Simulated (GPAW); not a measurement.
# W2NOS MXene monolayer: dipole along the normal against field, fitted and tested on a withheld row

System: W2NOS MXene monolayer, 1 S, 2 W, 1 N and 1 O in the cell. Cell as run: a = 2.917, b = 2.917, c = 21.804 Å, angles 90.0, 90.0, 120.0°, 5 atoms. From the study “W2NOS MXene monolayer in an electric field”.

Method: GPAW, PAW setups; layer in a repeated cell with vacuum, relaxation of atoms and in-plane cell; induced dipole against applied field (GPAW 26.7.0). Settings shared by all rows: cutoff 500 eV. The relaxation of atoms and cell ran in a fully periodic cell without the dipole layer, so the atoms of this polar layer felt a small spurious field. The cell holds an odd number of electrons, so without spin polarisation it must come out metallic and without a moment, whatever its true state. The layer's cell and atoms come from the relaxation; spin-orbit coupling and temperature are left out.

Results; the value marked ? is withheld:

```csv
field (V/Å),dipole along the normal (e·Å)
-0.2,-0.1113
-0.1,-0.0813
-0.05,-0.0662
0,-0.0516
0.05,-0.0362
0.1,-0.0212
0.2,0.0089
0.3,?
```

Fit the rows given and predict the dipole along the normal at field = 0.3 V/Å.

**Law.** In a weak field the induced dipole is proportional to the field, so the points should lie on a straight line whose intercept is the permanent dipole. In symbols, p = c0 + c1 F, with dipole along the normal in e·Å.

**Fit.** Least squares on 7 rows: the means are -3.9651e-18 for F and -0.0512714 for the value; the sums about the means are Sxx = 0.105 and Sxy = 0.03155. So c1 = Sxy/Sxx = 0.300476 and c0 = -0.0512714 − c1 × (-3.9651e-18) = -0.051271.

```csv
field (V/Å),computed,fit,computed − fit
-0.2,-0.1113,-0.11137,0.00007
-0.1,-0.0813,-0.08132,0.00002
-0.05,-0.0662,-0.06629,0.00009
0,-0.0516,-0.05127,-0.00033
0.05,-0.0362,-0.03625,0.00005
0.1,-0.0212,-0.02122,0.00002
0.2,0.0089,0.00882,0.00008
```

The slope, 0.3 e Å²/V, is the response of the cell; times 14.40 eV Å it is a polarisability volume α of 4.33 Å³. Over the cell's area of 7.37 Å², 4πα/A = 7.38 Å, which in a slab model is d (1 − 1/ε).

**Prediction.** At field = 0.3 V/Å the law predicts 0.03887 e·Å. The computed value is 0.0391 e·Å, 0.00023 above the prediction (0.6 % of it). The row lies beyond the fitted rows, so this is an extrapolation. The miss is 1.7 times the rms residual of the fit, 0.00014.

Wall times in the study that this comes from, which may hold more runs than are used here (GPAW, whole script, PBE, W2SNO, 5 atoms, k-mesh 12×12, cutoff 500 eV): 8 runs, 78 s to 4 min each, on 1 thread of Arm Neoverse V1, shared host.

[Logs are printed without paths, hosts, clocks, repeated set-up lines and the standing remarks that a program may print on its own settings, such as how far it seeks lower states.]

[Hosts, paths, dates, database ids (printed as entryN), source tags and the programs' standing remarks are cut or masked in the printed files.]
